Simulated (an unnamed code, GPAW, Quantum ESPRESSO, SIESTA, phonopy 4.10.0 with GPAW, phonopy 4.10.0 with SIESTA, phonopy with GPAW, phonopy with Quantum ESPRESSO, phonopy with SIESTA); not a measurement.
# RbSnH3 (Pm-3m): frozen phonons in the unit cell, part 2 of 2

Wanted: relaxed cell and Γ modes of RbSnH3 (Pm-3m), from more than one program.

Quantum ESPRESSO 7.5; DFT PBEsol, plane waves, GBRV ultrasoft pseudopotentials (first level; the others are named where they enter).

So far, highest optical zone-centre mode (no LO-TO term) (cm⁻¹): step 5 (from forces to phonons, Quantum ESPRESSO PBEsol (own cell)) 587; step 7 (force constants by phonopy, GPAW LDA) 584; step 11 (from forces to phonons, SIESTA PBEsol DZP (own cell)) 614.

The structure was built from a prototype and need not be the compound's stable phase.

## 12. The two compared: Quantum ESPRESSO PBEsol GBRV ultrasoft 40 (own cell) and SIESTA PBEsol DZP (own cell) (continued)

Optical modes, paired by symmetry label. Frequencies side by side, by row:

| q (reciprocal lattice) | mode | Quantum ESPRESSO PBEsol GBRV ultrasoft 40 (own cell) (cm⁻¹) | SIESTA PBEsol DZP (own cell) (cm⁻¹) |
| --- | --- | --- | --- |
| 0 0 0 | 1 | -1141 | -1143 |
| 0 0 0 | 2 | -1141 | -1143 |
| 0 0 0 | 3 | -1141 | -1143 |
| 0 0 0 | 7 | 82.8 | 87.98 |
| 0 0 0 | 8 | 82.8 | 87.98 |
| 0 0 0 | 9 | 82.8 | 87.98 |
| 0 0 0 | 10 | 573.2 | 603.9 |
| 0 0 0 | 11 | 573.2 | 603.9 |
| 0 0 0 | 12 | 573.2 | 603.9 |
| 0 0 0 | 13 | 587.3 | 614.4 |
| 0 0 0 | 14 | 587.3 | 614.4 |
| 0 0 0 | 15 | 587.3 | 614.4 |

The largest difference on the solved modes is 30.6 cm⁻¹, 2.7 % of the first level's largest frequency in size, on a mode that goes from 573 to 604 cm⁻¹.

## 13. Forces on displaced atoms: a cutoff far too low

One setting is spoiled on purpose, to see what the program and the frequencies make of it.

This step: DFT LDA, scalar-relativistic, plane waves, GPAW PAW setups (GPAW 26.7.0).

File forces.py:

```python
import os
import numpy as np
from ase.io import read, write
from gpaw import GPAW, PW, FermiDirac
from glob import glob
from ase.parallel import parprint, world

def calculator(label):
    return GPAW(mode=PW(120), xc='LDA', kpts={'size': (8, 8, 8), 'gamma': True}, occupations=FermiDirac(0.1),
                convergence={'forces': 1e-4, 'density': 1e-7}, maxiter=200, txt=label + '.txt')

forces = []
for name in sorted(glob('POSCAR-*')):
    atoms = read(name, format='vasp')
    atoms.calc = calculator(name.replace('POSCAR', 'disp'))
    forces.append(atoms.get_forces())
    parprint(name, 'energy', round(atoms.get_potential_energy(), 6), 'eV  largest force', round(float(abs(forces[-1]).max()), 5), 'eV/A', flush=True)
if world.rank == 0:
    np.save('forces.npy', np.array(forces))
```

File POSCAR:

```
Rb Sn H 
 1.0000000000000000
     4.3178167999999975    0.0000000000000000    0.0000000000000000
     0.0000000000000000    4.3178167999999975    0.0000000000000000
     0.0000000000000000    0.0000000000000000    4.3178167999999975
 Rb  Sn  H  
   1   1   3
Direct
  0.0000000000000000  0.0000000000000000  0.0000000000000000
  0.5000000000000000  0.5000000000000000  0.5000000000000000
  0.5000000000000000  0.5000000000000000  0.0000000000000000
  0.5000000000000000  0.0000000000000000  0.5000000000000000
  0.0000000000000000  0.5000000000000000  0.5000000000000000
```

File displace.py:

```python
import phonopy
from phonopy.interface.calculator import read_crystal_structure, write_supercells_with_displacements

cell, info = read_crystal_structure('POSCAR', interface_mode='vasp')
ph = phonopy.Phonopy(cell, supercell_matrix=[1, 1, 1], primitive_matrix='P')
ph.generate_displacements(distance=0.01)
write_supercells_with_displacements('vasp', ph.supercell, ph.supercells_with_displacements)
ph.save('phonopy_disp.yaml')
print(len(ph.supercells_with_displacements), 'displaced supercells of', len(ph.supercell), 'atoms')
```

Run with:

```
$ python displace.py
$ mpirun -n 2 gpaw python forces.py
```

The program raised no error, yet the settings are not those of a careful run.

The fault: a cutoff far too low.

The basis can't describe the potentials; the cutoff belongs at or above the value recommended for the files.

## 14. From forces to phonons: a cutoff far too low

File phonons.py:

```python
import numpy as np
import phonopy

ph = phonopy.load('phonopy_disp.yaml', produce_fc=False, is_nac=False)
f = np.load('forces.npy')
ph.forces = f - f.mean(axis=1, keepdims=True)
ph.produce_force_constants()
ph.symmetrize_force_constants()
ph.run_qpoints([[0, 0, 0]])
print('THz', np.round(ph.qpoints.frequencies[0], 3))
ph.set_irreps([0, 0, 0], degeneracy_tolerance=0.05)
ph.show_irreps()
```

Run with:

```
$ python phonons.py
```

The run ended normally, but on settings that are not sound.

The fault: a cutoff far too low; the solved modes run from -1552 to 567 cm⁻¹, where the sound run of this level has -1169 to 584 cm⁻¹.

The basis can't describe the potentials; the cutoff belongs at or above the value recommended for the files.

## 15. The ladder

Results are set side by side.

Optical modes at the zone centre, no LO-TO term. Levels:

| level | volume (Å³/atom) | highest (cm⁻¹) | median (cm⁻¹) | lowest optical (cm⁻¹) | imaginary modes |
| --- | --- | --- | --- | --- | --- |
| Quantum ESPRESSO PBEsol GBRV ultrasoft 40 (own cell) | 16.1 | 587.3 | 328 | -1141 | 3 |
| GPAW LDA 650 | 16.1 | 584.4 | 325.3 | -1169 | 3 |
| SIESTA PBEsol DZP (own cell) | 15.36 | 614.4 | 345.9 | -1143 | 3 |

The highest mode spans 584.4 to 614.4 cm⁻¹ over the rows.

## 16. What came out

- space group after relaxation: Pm-3m
- highest and lowest optical mode, Quantum ESPRESSO PBEsol GBRV ultrasoft 40 (own cell): 587 and -1141 cm⁻¹
- highest and lowest optical mode, GPAW LDA 650: 584 and -1169 cm⁻¹
- highest and lowest optical mode, SIESTA PBEsol DZP (own cell): 614 and -1143 cm⁻¹
- highest optical zone-centre mode (no LO-TO term) (first level): 587.3 cm⁻¹

With Quantum ESPRESSO PBEsol the optical modes of RbSnH3 at the zone centre run from 1141i to 587 cm⁻¹, so the structure is a saddle point at this level. In the first level's cell, GPAW LDA 650 misses Quantum ESPRESSO PBEsol GBRV ultrasoft 40 by 1.3 % of its largest frequency in size (root mean square). Each in its own relaxed cell, SIESTA PBEsol DZP misses Quantum ESPRESSO PBEsol GBRV ultrasoft 40 by 1.8 % of its largest frequency in size (root mean square). GPAW LDA 650 and SIESTA PBEsol DZP (own cell) stand 2.3 % apart by the same measure. The cell of SIESTA PBEsol DZP differs by 4.6 % in volume, so its closeness in frequency holds a cancellation. Imaginary modes count as negative numbers here; near zero a small change of the force constants moves a frequency far, so these shares overstate differences in soft modes and another measure could rank the levels otherwise. Every level has imaginary modes at the zone centre, so this structure is a saddle point. These are harmonic frequencies at zero temperature: anharmonic shifts and linewidths and thermal expansion are left out. In a metal the frequencies hang on the k mesh and the smearing, most of all near Kohn anomalies. The unnamed code's run uses PAW files made for PBE under another functional. The structure is a hypothetical one, built on a prototype. The electrons are smeared by 0.1 eV in the forces, which acts like an electron temperature; in a metal or semimetal, modes can move by several per cent with it and with the k mesh.

[Host names and launcher messages were left out of these logs when they were recorded.]

[Logs are printed without paths, hosts, clocks, repeated set-up lines and the standing remarks that a program may print on its own settings, such as how far it seeks lower states.]

[Hosts, paths, dates, database ids (printed as entryN), source tags and the programs' standing remarks are cut or masked in the printed files.]
